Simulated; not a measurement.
# Simulated STM of Cu(110)-(1x3) missing row, part 3 of 3

Aim: Tersoff-Hamann images and vacuum spectra of Cu(110)-(1x3) missing row.

Plane-wave DFT, PBEsol, built-in PAW (the session's first sound run).

So far, work function, upper face (eV): step 2 (relaxing the slab) 4.64; step 3 (images and spectra) 4.63.

## Step 4: Another functional: hamiltonian.xc = "rpbe"

This step: plane-wave DFT, RPBE, built-in PAW; Tersoff-Hamann images, but for the change named below.

The geometry is kept and the functional is RPBE; other changes against the main runs: but for the change named below files.

input.yaml

```yaml
crystal:
  lattice:
    - [10.83, 0.0, 0.0]
    - [0.0, 2.5526554801, 0.0]
    - [0.0, 0.0, 22.1053109602]
  atoms:
    - { symbol: Cu, position: [1.7e-09, 0.0, 0.384522978] }
    - { symbol: Cu, position: [0.3333333317, 0.0, 0.384522978] }
    - { symbol: Cu, position: [0.6666666667, 0.0, 0.384522978] }
    - { symbol: Cu, position: [0.1666666667, 0.5, 0.442261489] }
    - { symbol: Cu, position: [0.5000000017, 0.5, 0.442261489] }
    - { symbol: Cu, position: [0.8333333317, 0.5, 0.442261489] }
    - { symbol: Cu, position: [0.000108517, 0.0, 0.4962553378] }
    - { symbol: Cu, position: [0.3332248163, 0.0, 0.4962553378] }
    - { symbol: Cu, position: [0.6666666667, 0.0, 0.4998938379] }
    - { symbol: Cu, position: [0.1666666667, 0.5, 0.5558588557] }
    - { symbol: Cu, position: [0.5010305567, 0.5, 0.5539698727] }
    - { symbol: Cu, position: [0.8323027766, 0.5, 0.5539698727] }
    - { symbol: Cu, position: [-0.0013819272, 0.0, 0.6046997292] }
    - { symbol: Cu, position: [0.3347152605, 0.0, 0.6046997292] }
kpoints:
  mp_grid: { grid: [6, 24, 1] }
hamiltonian:
  xc: rpbe
scf:
  occupations: { method: fermi_dirac, width: 0.05 }
  convergence: { dr2_threshold: 1.0e-09 }
  n_extra_bands: 28
efield:
  axis: 3
  dipole_correction: true
  ramp_position: 0.97
  ramp_width: 0.06
output:
  band_densities: [{ e_range: [-0.4, 0] }, { e_range: [0, 0.4] }]
  write_potential: true
  write_density: true
  volumetric_format: npy
```

Started as:

```sh
dft run input.yaml --threads 4 --pin off --max-ram 12288MiB --backend cpu --events-out ev --progress --plain --runs-dir out
```

Numbers of over 12 decimals in the logs are rounded to 6 here.

Output:

```text
[...]
Crystal: 14 atoms, lattice volume = 611.107 Å³
Basis set: ecut = 420 eV, 11929 PW (Γ)
Bands: 161, of which v1, the nominal top of the filled ones, is band 133 counted from 1 (132 counted from 0)
Symmetry: 4 space group operations
[...]
k-points: 52 of 144
[...]
SCF iter   1: F=—  HF=-92820.185418 eV  |F-HF|=—  |Δ(HF+E_count)|=         —  Δρ=5.99e-3  dr2=2.45e-1  ethr=1.77e-3  p=-0.035 e·Å  D=-1.05e-2 V/Å  ΔV_dip=0.23 eV  dr2_dipole=1.93e-2  V_vac-E_F(+/−)=4.32/4.09 eV  ⟨swp⟩=8.4  Hψ=37099  notcnv=0  defer=492
[...]
SCF iter  13: F=-92820.183638 eV  HF=-92820.183638 eV  |F-HF|=1.34e-8  |Δ(HF+E_count)|=   1.14e-8  Δρ=3.95e-7  dr2=7.05e-10  ethr=1.00e-12  p=-0.023 e·Å  D=-6.92e-3 V/Å  ΔV_dip=0.15 eV  dr2_dipole=2.41e-11  V_vac-E_F(+/−)=4.36/4.20 eV  ⟨swp⟩=15.1  Hψ=39939  notcnv=0
SCF 1 converged in 13 iterations: F = -92820.183638 eV  dr2 = 7.05e-10
[...]
SCF converged after 13 iterations
Free energy (F): -92820.183638 eV
[...]
Internal energy: -92820.142451 eV  (E = F + TS)
E sigma→0 (E₀):  -92820.163045 eV
Entropy (-TS):   -0.041188 eV (-2.942 meV/atom)
Fermi energy:    1.493364 eV
Dipole field:    D = -0.006924 V/Å  (p = -0.023383 e·Å, saw-weighted, corrected)
Work function:   Φ+ = 4.3555 eV   Φ− = 4.2024 eV
[...]
--- Band table (eV; the first three rows and the last of 52) ---
  k-point 0: bands = [... 129 lower, 0.0334, 0.0849, 0.1492, 0.3738, 0.3874, 0.5879, 0.9576, 1.1156, ... 24 higher]
  k-point 1: bands = [... 129 lower, 0.0386, 0.0565, 0.1221, 0.4170, 0.4441, 0.6834, 1.0349, 1.1882, ... 24 higher]
  k-point 2: bands = [... 129 lower, 0.0017, 0.0295, 0.0840, 0.4965, 0.6231, 0.9004, 1.2348, 1.3865, ... 24 higher]
  k-point 51: bands = [... 129 lower, 1.6198, 1.7820, 1.9117, 2.7031, 2.7467, 3.0077, 3.1779, 4.0887, ... 24 higher]
--- Band densities, each state counted as filled ---
  window                                       electrons  max residual (eV)  cut levels
  e_range: [-0.4, 0]                            1.847222             2.2e-6           0
  e_range: [0, 0.4]                             1.944444             9.6e-6           0
```

Run time: 5 min. Hardware: 4 threads of Arm Neoverse V2, shared host; peak memory 5.7 GiB; 20 min of CPU time.

This step gave:

* energy at zero smearing: -92820.1630 eV
* work function, upper face: 4.355 eV
* work function, lower face: 4.202 eV
* dipole along the normal: -0.02338 e·Å
* decay constant at -0.4 V: 1.191 Å⁻¹
* decay constant at +0.4 V: 1.204 Å⁻¹
* step between the vacuum levels: 0.1531 eV

Tip height over the top atom over a1 and a2. Constant current at the density 2.002e-05 e/Å^3, sample bias -0.4 V.

Ten even steps from '0' (2.97 Å) to '9' (3.66 Å):
```
9988788999987531001357899
9988788999987531001357899
9988788999987531001357899
9988778999987531001357899
9988778999987531001357899
9988778999987531001356899
9988778999987531001356899
9988778999987531001356899
9988778999987531001356899
9988778999987531001356899
9988778999987531001356899
9988778999987531001356899
9988778999987531001357899
9988778999987531001357899
9988788999987531001357899
9988788999987531001357899
9988788999987531001357899
9988788999987531001357899
```
Columns: a1 from 0 to 0.96; rows upwards: a2 from 0 to 0.944.

Tip height over the top atom over a1 and a2. Constant current at the density 1.537e-05 e/Å^3, sample bias +0.4 V.

Values in Å, 12 rows by 16 columns, each cell a mean:
```
3.65 3.60 3.54 3.54 3.60 3.65 3.66 3.57 3.41 3.13 2.89 2.89 3.15 3.40 3.58 3.65
3.65 3.60 3.54 3.54 3.60 3.65 3.66 3.57 3.41 3.13 2.89 2.89 3.15 3.40 3.58 3.65
3.65 3.60 3.54 3.54 3.60 3.65 3.65 3.57 3.40 3.12 2.89 2.89 3.14 3.40 3.58 3.65
3.65 3.59 3.53 3.54 3.59 3.65 3.65 3.56 3.40 3.12 2.89 2.89 3.14 3.40 3.58 3.65
3.65 3.59 3.53 3.53 3.59 3.65 3.65 3.56 3.40 3.12 2.89 2.89 3.14 3.39 3.57 3.65
3.64 3.59 3.53 3.53 3.59 3.65 3.65 3.56 3.40 3.12 2.89 2.89 3.14 3.39 3.57 3.65
3.64 3.59 3.53 3.53 3.59 3.65 3.65 3.56 3.40 3.12 2.89 2.89 3.14 3.39 3.57 3.65
3.65 3.59 3.53 3.53 3.59 3.65 3.65 3.56 3.40 3.12 2.89 2.89 3.14 3.40 3.57 3.65
3.65 3.60 3.53 3.54 3.59 3.65 3.65 3.57 3.40 3.12 2.89 2.89 3.14 3.40 3.58 3.65
3.65 3.60 3.54 3.54 3.60 3.65 3.65 3.57 3.41 3.13 2.89 2.89 3.14 3.40 3.58 3.65
3.65 3.60 3.54 3.54 3.60 3.65 3.66 3.57 3.41 3.13 2.89 2.89 3.15 3.40 3.58 3.65
3.65 3.60 3.54 3.54 3.60 3.65 3.66 3.57 3.41 3.13 2.89 2.89 3.15 3.40 3.58 3.65
```
Columns: a1 from 0 to 0.96; rows upwards: a2 from 0 to 0.944.

The work function comes to 4.36 eV, -0.28 eV from the first level.

## Step 5: Another functional: hamiltonian.xc = "pbe"

This step: plane-wave DFT, PBE, built-in PAW; Tersoff-Hamann images, but for the change named below.

The geometry is kept and the functional is PBE; other changes against the main runs: but for the change named below files.

input.yaml, as its differences from that of step 4:

```diff
@@ -23,3 +23,3 @@
 hamiltonian:
-  xc: rpbe
+  xc: pbe
 scf:
```

Output:

```text
[...]
Crystal: 14 atoms, lattice volume = 611.107 Å³
Basis set: ecut = 420 eV, 11929 PW (Γ)
Bands: 161, of which v1, the nominal top of the filled ones, is band 133 counted from 1 (132 counted from 0)
Symmetry: 4 space group operations
[...]
k-points: 52 of 144
[...]
SCF iter   1: F=—  HF=-92746.865071 eV  |F-HF|=—  |Δ(HF+E_count)|=         —  Δρ=2.19e-3  dr2=1.94e-1  ethr=1.77e-3  p=-0.035 e·Å  D=-1.05e-2 V/Å  ΔV_dip=0.23 eV  dr2_dipole=2.12e-2  V_vac-E_F(+/−)=4.44/4.21 eV  ⟨swp⟩=8.4  Hψ=37401  notcnv=0  defer=503
[...]
SCF iter  13: F=-92746.873957 eV  HF=-92746.873957 eV  |F-HF|=1.98e-9  |Δ(HF+E_count)|=   2.13e-8  Δρ=4.37e-7  dr2=7.71e-10  ethr=1.00e-12  p=-0.022 e·Å  D=-6.62e-3 V/Å  ΔV_dip=0.15 eV  dr2_dipole=2.76e-15  V_vac-E_F(+/−)=4.53/4.38 eV  ⟨swp⟩=16.5  Hψ=37038  notcnv=0
SCF 1 converged in 13 iterations: F = -92746.873957 eV  dr2 = 7.71e-10
[...]
SCF converged after 13 iterations
Free energy (F): -92746.873957 eV
[...]
Internal energy: -92746.832852 eV  (E = F + TS)
E sigma→0 (E₀):  -92746.853405 eV
Entropy (-TS):   -0.041105 eV (-2.936 meV/atom)
Fermi energy:    1.323808 eV
Dipole field:    D = -0.006620 V/Å  (p = -0.022356 e·Å, saw-weighted, corrected)
Work function:   Φ+ = 4.5257 eV   Φ− = 4.3794 eV
[...]
--- Band table (eV; the first three rows and the last of 52) ---
  k-point 0: bands = [... 129 lower, -0.1307, -0.0792, -0.0152, 0.2048, 0.2190, 0.4188, 0.7876, 0.9429, ... 24 higher]
  k-point 1: bands = [... 129 lower, -0.1253, -0.1076, -0.0423, 0.2484, 0.2749, 0.5145, 0.8650, 1.0155, ... 24 higher]
  k-point 2: bands = [... 129 lower, -0.1627, -0.1345, -0.0804, 0.3274, 0.4533, 0.7314, 1.0649, 1.2139, ... 24 higher]
  k-point 51: bands = [... 129 lower, 1.4522, 1.6194, 1.7501, 2.5294, 2.5795, 2.8355, 3.0099, 3.9203, ... 24 higher]
--- Band densities, each state counted as filled ---
  window                                       electrons  max residual (eV)  cut levels
  e_range: [-0.4, 0]                            1.875000             1.4e-6           0
  e_range: [0, 0.4]                             1.888889             4.0e-5           0
```

It took 4.6 min on 4 threads; peak memory 5.7 GiB.

Numbers from this step:

```
energy at zero smearing        : -92746.8534 eV
work function, upper face      : 4.526 eV
work function, lower face      : 4.379 eV
dipole along the normal        : -0.02236 e·Å
decay constant at -0.4 V       : 1.219 Å⁻¹
decay constant at +0.4 V       : 1.228 Å⁻¹
step between the vacuum levels : 0.1463 eV
```

Tip height over the top atom over a1 and a2. Constant current at the density 1.789e-05 e/Å^3, sample bias -0.4 V.

Ten even steps from '0' (2.95 Å) to '9' (3.66 Å):
```
9998888999987531001356899
9998888999987531001356899
9998888999987531001356899
9988888999987531001356899
9988788999987531001356899
9988788999987531001356899
9988788999987531001356899
9988788999987531001356899
9988788999987531001356899
9988788999987531001356899
9988788999987531001356899
9988788999987531001356899
9988788999987531001356899
9988888999987531001356899
9998888999987531001356899
9998888999987531001356899
9998888999987531001356899
9998888999987531001356899
```
Columns: a1 from 0 to 0.96; rows upwards: a2 from 0 to 0.944.

Tip height over the top atom over a1 and a2. Constant current at the density 1.277e-05 e/Å^3, sample bias +0.4 V.

Values in Å, 12 rows by 16 columns, each cell a mean:
```
3.65 3.60 3.54 3.54 3.60 3.65 3.65 3.57 3.41 3.13 2.90 2.90 3.15 3.40 3.58 3.65
3.65 3.60 3.54 3.54 3.60 3.65 3.65 3.57 3.41 3.13 2.90 2.90 3.15 3.40 3.58 3.65
3.65 3.59 3.54 3.54 3.59 3.65 3.65 3.56 3.41 3.13 2.90 2.90 3.15 3.40 3.58 3.65
3.64 3.59 3.53 3.54 3.59 3.65 3.65 3.56 3.40 3.13 2.90 2.90 3.15 3.40 3.57 3.65
3.64 3.59 3.53 3.54 3.59 3.64 3.65 3.56 3.40 3.13 2.90 2.90 3.15 3.40 3.57 3.65
3.64 3.59 3.53 3.53 3.59 3.64 3.65 3.56 3.40 3.13 2.90 2.90 3.15 3.40 3.57 3.64
3.64 3.59 3.53 3.54 3.59 3.64 3.65 3.56 3.40 3.13 2.90 2.90 3.15 3.40 3.57 3.65
3.64 3.59 3.53 3.54 3.59 3.65 3.65 3.56 3.40 3.13 2.90 2.90 3.15 3.40 3.57 3.65
3.65 3.59 3.54 3.54 3.59 3.65 3.65 3.56 3.41 3.13 2.90 2.90 3.15 3.40 3.58 3.65
3.65 3.60 3.54 3.54 3.60 3.65 3.65 3.57 3.41 3.13 2.90 2.90 3.15 3.40 3.58 3.65
3.65 3.60 3.54 3.54 3.60 3.65 3.65 3.57 3.41 3.13 2.90 2.90 3.15 3.40 3.58 3.65
3.65 3.60 3.54 3.54 3.60 3.65 3.65 3.57 3.41 3.13 2.90 2.90 3.15 3.40 3.58 3.65
```
Columns: a1 from 0 to 0.96; rows upwards: a2 from 0 to 0.944.

The work function comes to 4.53 eV, -0.11 eV from the first level.

## Step 6: A changed input

This step: plane-wave DFT, PBEsol, built-in PAW; Tersoff-Hamann images.

A run with a changed input: it repeats the earlier run that gave the images with kpoints.mp_grid.grid from [6, 24, 1] to [2, 6, 1]; its output block differs too.

input.yaml, as its differences from that of step 5:

```diff
@@ -21,5 +21,5 @@
 kpoints:
-  mp_grid: { grid: [6, 24, 1] }
+  mp_grid: { grid: [2, 6, 1] }
 hamiltonian:
-  xc: pbe
+  xc: pbesol
 scf:
```

Output:

```text
[...]
Crystal: 14 atoms, lattice volume = 611.107 Å³
Basis set: ecut = 420 eV, 11929 PW (Γ)
Bands: 161, of which v1, the nominal top of the filled ones, is band 133 counted from 1 (132 counted from 0)
Symmetry: 4 space group operations
[...]
k-points: 8 of 12
[...]
SCF iter   1: F=—  HF=-92235.902177 eV  |F-HF|=—  |Δ(HF+E_count)|=         —  Δρ=1.04e-2  dr2=4.92e-1  ethr=1.77e-3  p=-0.035 e·Å  D=-1.05e-2 V/Å  ΔV_dip=0.23 eV  dr2_dipole=1.60e-2  V_vac-E_F(+/−)=4.49/4.26 eV  ⟨swp⟩=9.4  Hψ=6102  notcnv=0  defer=67
[...]
SCF iter  16: F=-92235.823444 eV  HF=-92235.823444 eV  |F-HF|=1.56e-9  |Δ(HF+E_count)|=   8.19e-9  Δρ=1.75e-7  dr2=2.90e-10  ethr=1.00e-12  p=-0.023 e·Å  D=-6.85e-3 V/Å  ΔV_dip=0.15 eV  dr2_dipole=1.03e-11  V_vac-E_F(+/−)=4.56/4.41 eV  ⟨swp⟩=17.4  Hψ=5779  notcnv=0
SCF 1 converged in 16 iterations: F = -92235.823444 eV  dr2 = 2.90e-10
[...]
SCF converged after 16 iterations
Free energy (F): -92235.823444 eV
[...]
Internal energy: -92235.757487 eV  (E = F + TS)
E sigma→0 (E₀):  -92235.790465 eV
Entropy (-TS):   -0.065957 eV (-4.711 meV/atom)
Fermi energy:    1.256265 eV
Dipole field:    D = -0.006857 V/Å  (p = -0.023156 e·Å, saw-weighted, corrected)
Work function:   Φ+ = 4.5574 eV   Φ− = 4.4058 eV
[...]
--- Band table (eV; the first three rows and the last of 8) ---
  k-point 0: bands = [... 129 lower, -0.2006, -0.1606, -0.0977, 0.1153, 0.1309, 0.3205, 0.6837, 0.8383, ... 24 higher]
  k-point 1: bands = [... 129 lower, -0.1607, -0.0612, 0.0310, 0.5340, 0.8975, 1.2126, 1.5612, 1.7401, ... 24 higher]
  k-point 2: bands = [... 129 lower, -0.1779, 0.8440, 1.0720, 1.7729, 2.3173, 2.6337, 3.2367, 3.5242, ... 24 higher]
  k-point 7: bands = [... 129 lower, 1.3379, 1.4857, 1.6365, 2.4246, 2.4734, 2.7125, 2.8913, 3.8017, ... 24 higher]
--- Band densities, each state counted as filled ---
  window                                       electrons  max residual (eV)  cut levels
  e_range: [-0.4, 0]                            1.833333             3.5e-6           0
  e_range: [0, 0.4]                             2.333333             1.8e-5           0
```

Run time: 41 s. Hardware: 4 threads; peak memory 2.2 GiB.

```csv
quantity,this run,earlier run,difference
"work function, upper face (eV)",4.557,4.634,-0.076
"work function, lower face (eV)",4.406,4.482,-0.077
dipole along the normal (e·Å),-0.02316,-0.02310,-5.4e-5
decay constant at -0.4 V (Å⁻¹),1.280,1.233,0.047
"corrugation at -0.4 V, setpoint from 3.5 Å (Å)",1.543,0.7132,0.83
decay constant at +0.4 V (Å⁻¹),1.212,1.247,-0.035
"corrugation at +0.4 V, setpoint from 3.5 Å (Å)",0.7250,0.8527,-0.13
```

What moves beyond 0.01 in its unit (for the dipole 0.5 % and 5e-5 e·Å, for corrugations under 0.1 Å a tenth of their size): corrugation at -0.4 V, setpoint from 3.5 Å (+0.829 Å), corrugation at +0.4 V, setpoint from 3.5 Å (-0.128 Å), work function, lower face (-0.0766 eV), work function, upper face (-0.0762 eV) and decay constant at -0.4 V (+0.047 Å⁻¹), among others.

The change shows in the results, which are not taken further.

## Step 7: A changed input: accuracy = "medium"

Another changed input: it repeats the earlier run that gave the images with accuracy to medium; its output block differs too.

input.yaml, as its differences from that of step 6:

```diff
@@ -21,3 +21,3 @@
 kpoints:
-  mp_grid: { grid: [2, 6, 1] }
+  mp_grid: { grid: [6, 24, 1] }
 hamiltonian:
@@ -38 +38,2 @@
   volumetric_format: npy
+accuracy: medium
```

Output:

```text
[...]
Crystal: 14 atoms, lattice volume = 611.107 Å³
Basis set: ecut = 420 eV, 11929 PW (Γ)
Bands: 161, of which v1, the nominal top of the filled ones, is band 133 counted from 1 (132 counted from 0)
Symmetry: 4 space group operations
[...]
k-points: 52 of 144
[...]
SCF iter   1: F=—  HF=-92236.057854 eV  |F-HF|=—  |Δ(HF+E_count)|=         —  Δρ=1.03e-2  dr2=5.19e-1  ethr=1.77e-3  p=-0.035 e·Å  D=-1.05e-2 V/Å  ΔV_dip=0.23 eV  dr2_dipole=2.10e-2  V_vac-E_F(+/−)=4.53/4.30 eV  ⟨swp⟩=8.5  Hψ=38469  notcnv=0  defer=477
[...]
SCF iter  13: F=-92235.975778 eV  HF=-92235.975778 eV  |F-HF|=9.07e-9  |Δ(HF+E_count)|=   6.40e-9  Δρ=3.39e-7  dr2=7.04e-10  ethr=1.00e-12  p=-0.023 e·Å  D=-6.84e-3 V/Å  ΔV_dip=0.15 eV  dr2_dipole=1.51e-12  V_vac-E_F(+/−)=4.63/4.48 eV  ⟨swp⟩=16.8  Hψ=47511  notcnv=0
SCF 1 converged in 13 iterations: F = -92235.975778 eV  dr2 = 7.04e-10
[...]
SCF converged after 13 iterations
Free energy (F): -92235.975778 eV
[...]
Internal energy: -92235.934292 eV  (E = F + TS)
E sigma→0 (E₀):  -92235.955035 eV
Entropy (-TS):   -0.041486 eV (-2.963 meV/atom)
Fermi energy:    1.193551 eV
Dipole field:    D = -0.006841 V/Å  (p = -0.023102 e·Å, saw-weighted, corrected)
Work function:   Φ+ = 4.6336 eV   Φ− = 4.4824 eV
[...]
--- Band table (eV; the first three rows and the last of 52) ---
  k-point 0: bands = [... 129 lower, -0.2457, -0.1935, -0.1302, 0.0833, 0.1042, 0.2890, 0.6604, 0.8151, ... 24 higher]
  k-point 1: bands = [... 129 lower, -0.2406, -0.2219, -0.1576, 0.1339, 0.1530, 0.3854, 0.7381, 0.8878, ... 24 higher]
  k-point 2: bands = [... 129 lower, -0.2776, -0.2491, -0.1962, 0.2125, 0.3306, 0.6031, 0.9386, 1.0863, ... 24 higher]
  k-point 51: bands = [... 129 lower, 1.3214, 1.4777, 1.6069, 2.3885, 2.4380, 2.6923, 2.8668, 3.7708, ... 24 higher]
--- Band densities, each state counted as filled ---
  window                                       electrons  max residual (eV)  cut levels
  e_range: [-0.4, 0]                            1.902778             4.4e-6           0
  e_range: [0, 0.4]                             1.944444             1.8e-5           0
```

Run time: 5.1 min. Hardware: 4 threads; peak memory 5.7 GiB.

Numbers from this step:

```yaml
energy_at_zero_smearing: -92235.9550 eV
work_function_upper_face: 4.634 eV
work_function_lower_face: 4.482 eV
dipole_along_the_normal: -0.02310 e·Å
decay_constant_at_minus_0p4_v: 1.233 Å⁻¹
decay_constant_at_plus_0p4_v: 1.247 Å⁻¹
step_between_the_vacuum_levels: 0.1512 eV
```

Tip height over the top atom over a1 and a2. Constant current at the density 1.539e-05 e/Å^3, sample bias -0.4 V.

Values in Å, 12 rows by 16 columns, each cell a mean:
```
3.65 3.60 3.54 3.54 3.60 3.65 3.65 3.55 3.40 3.16 3.00 2.99 3.18 3.39 3.56 3.64
3.65 3.60 3.54 3.54 3.60 3.65 3.64 3.55 3.40 3.16 3.00 2.99 3.18 3.39 3.56 3.64
3.65 3.60 3.53 3.54 3.59 3.65 3.64 3.55 3.40 3.16 3.00 2.99 3.18 3.39 3.56 3.64
3.64 3.59 3.53 3.53 3.59 3.64 3.64 3.55 3.39 3.16 3.00 2.99 3.18 3.39 3.56 3.64
3.64 3.59 3.53 3.53 3.59 3.64 3.64 3.55 3.39 3.16 3.00 2.99 3.18 3.39 3.56 3.64
3.64 3.59 3.53 3.53 3.59 3.64 3.64 3.54 3.39 3.16 3.00 2.99 3.18 3.39 3.56 3.63
3.64 3.59 3.53 3.53 3.59 3.64 3.64 3.54 3.39 3.16 3.00 2.99 3.18 3.39 3.56 3.64
3.64 3.59 3.53 3.53 3.59 3.64 3.64 3.55 3.39 3.16 3.00 2.99 3.18 3.39 3.56 3.64
3.64 3.59 3.53 3.54 3.59 3.65 3.64 3.55 3.40 3.16 3.00 2.99 3.18 3.39 3.56 3.64
3.65 3.60 3.54 3.54 3.60 3.65 3.64 3.55 3.40 3.16 3.00 2.99 3.18 3.39 3.56 3.64
3.65 3.60 3.54 3.54 3.60 3.65 3.65 3.55 3.40 3.16 3.00 2.99 3.18 3.39 3.56 3.64
3.65 3.60 3.54 3.54 3.60 3.65 3.65 3.55 3.40 3.16 3.00 2.99 3.18 3.39 3.56 3.64
```
Columns: a1 from 0 to 0.96; rows upwards: a2 from 0 to 0.944.

Tip height over the top atom over a1 and a2. Constant current at the density 1.182e-05 e/Å^3, sample bias +0.4 V.

Ten even steps from '0' (2.82 Å) to '9' (3.67 Å):
```
9998889999997642001357899
9998889999997642001357899
9998889999997642001357899
9998888999997642001357899
9998888999997642001357899
9998888999997642001357899
9998888999997642001357899
9998888999997642001357899
9998888999997642001357899
9998888999997642001357899
9998888999997642001357899
9998888999997642001357899
9998888999997642001357899
9998888999997642001357899
9998889999997642001357899
9998889999997642001357899
9998889999997642001357899
9998889999997642001357899
```
Columns: a1 from 0 to 0.96; rows upwards: a2 from 0 to 0.944.

```csv
quantity,this run,earlier run,difference
"work function, upper face (eV)",4.634,4.634,-1.2e-12
"work function, lower face (eV)",4.482,4.482,5.6e-13
dipole along the normal (e·Å),-0.02310,-0.02310,2.7e-13
decay constant at -0.4 V (Å⁻¹),1.233,1.233,-6.7e-13
"corrugation at -0.4 V, setpoint from 3.5 Å (Å)",0.7132,0.7132,4.6e-13
decay constant at +0.4 V (Å⁻¹),1.247,1.247,-1.5e-11
"corrugation at +0.4 V, setpoint from 3.5 Å (Å)",0.8527,0.8527,-1.3e-11
```

Nothing in the table moves by 0.01 in its unit (for the dipole 0.5 % and 5e-5 e·Å).

## Step 8: Outcome

```json
{"work function": "4.63 eV", "filled states, sample bias -0.05 V, setpoint the mean density at 3.5 Å": "corrugation 1.1 Å, highest 0.7 Å off the nearest upper atom (Cu)", "filled states, sample bias -0.4 V, setpoint the mean density at 3.5 Å": "corrugation 0.71 Å, highest over Cu", "filled states, sample bias -1.2 V, setpoint the mean density at 3.5 Å": "corrugation 1.0 Å, highest over Cu", "empty states, sample bias +0.05 V, setpoint the mean density at 3.5 Å": "corrugation 1.6 Å, highest over Cu", "empty states, sample bias +0.4 V, setpoint the mean density at 3.5 Å": "corrugation 0.85 Å, highest over Cu", "empty states, sample bias +1.2 V, setpoint the mean density at 3.5 Å": "corrugation 1.4 Å, highest over Cu"}
```

What this shows: The bright spots lie over a point to the side of Cu or, by bias and height, over Cu in the filled states and over Cu in the empty states, with corrugations from 0.71 to 1.6 Å. Between 3 and 5 Å the density falls as exp(−2κz) with κ from 1.01 to 1.26 Å⁻¹, so the current drops by a factor of 7.5 to 12 per ångström. Windows of 0.1 eV or less hold few states of the mesh, so their images are sensitive to sampling. The Tersoff-Hamann model takes an s-wave tip and leaves out forces between tip and sample. The in-plane cell was held at the value typed in, not relaxed.

[Logs are printed without paths, hosts, clocks, repeated set-up lines and the standing remarks that a program may print on its own settings, such as how far it seeks lower states.]

[Hosts, paths, dates, database ids (printed as entryN), source tags and the programs' standing remarks are cut or masked in the printed files.]
